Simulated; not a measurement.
Rows from a G0W0 calculation on AlP (honeycomb monolayer) (G0W0 on LDA, plane waves, PAW; PAW set soft_1; 6×6×1 mesh, 274 empty bands, screening to 54 eV, PAW set soft_1 files), in eV. Spin-orbit coupling is left out.

```csv
row,Σx,Σc,Vxc,Z
A,-4.76,-3.08,-8.64,0.75
B,-6.25,-3.39,-10.68,0.76
C,-14.10,1.34,-12.06,0.72
D,-2.93,-3.35,-7.02,0.76
E,-4.87,-3.25,-8.93,0.75
F,-13.83,1.46,-11.64,0.72
```

**Question.** Which rows are filled states and which are empty ones, and how can one tell?

Filled: C and F. Empty: A, B, D and E. The sign of Σc tells: for a filled state bare exchange, which holds its interaction with itself, lies below Vxc (Σx − Vxc is -2.0 eV or lower here) and screening gives part back as a positive Σc. For an empty state Σx lies above Vxc (+3.9 eV or more) and the Coulomb hole leaves Σc negative.

Run time: 52 s on 4 threads of Arm Neoverse V2, shared host (G0W0, LDA, AlP, 2 atoms, k-mesh 6×6×1, cutoff 420 eV, 274 empty bands, screening cutoff 54 eV, contour deformation).

[Paths, hosts, dates, memory and timing lines, banners, echoed tables and standing remarks are left out of the program output.]

[Logs are printed without paths, hosts, clocks, repeated set-up lines and the standing remarks that a program may print on its own settings, such as how far it seeks lower states.]

[Runs of the session that timed out or met a known fault of the program may be left out.]

[Cells called generated may have been cut or substituted from an entry of the Crystallography Open Database or the Materials Project.]

[Hosts, paths, dates, database ids (printed as entryN), source tags and the programs' standing remarks are cut or masked in the printed files.]
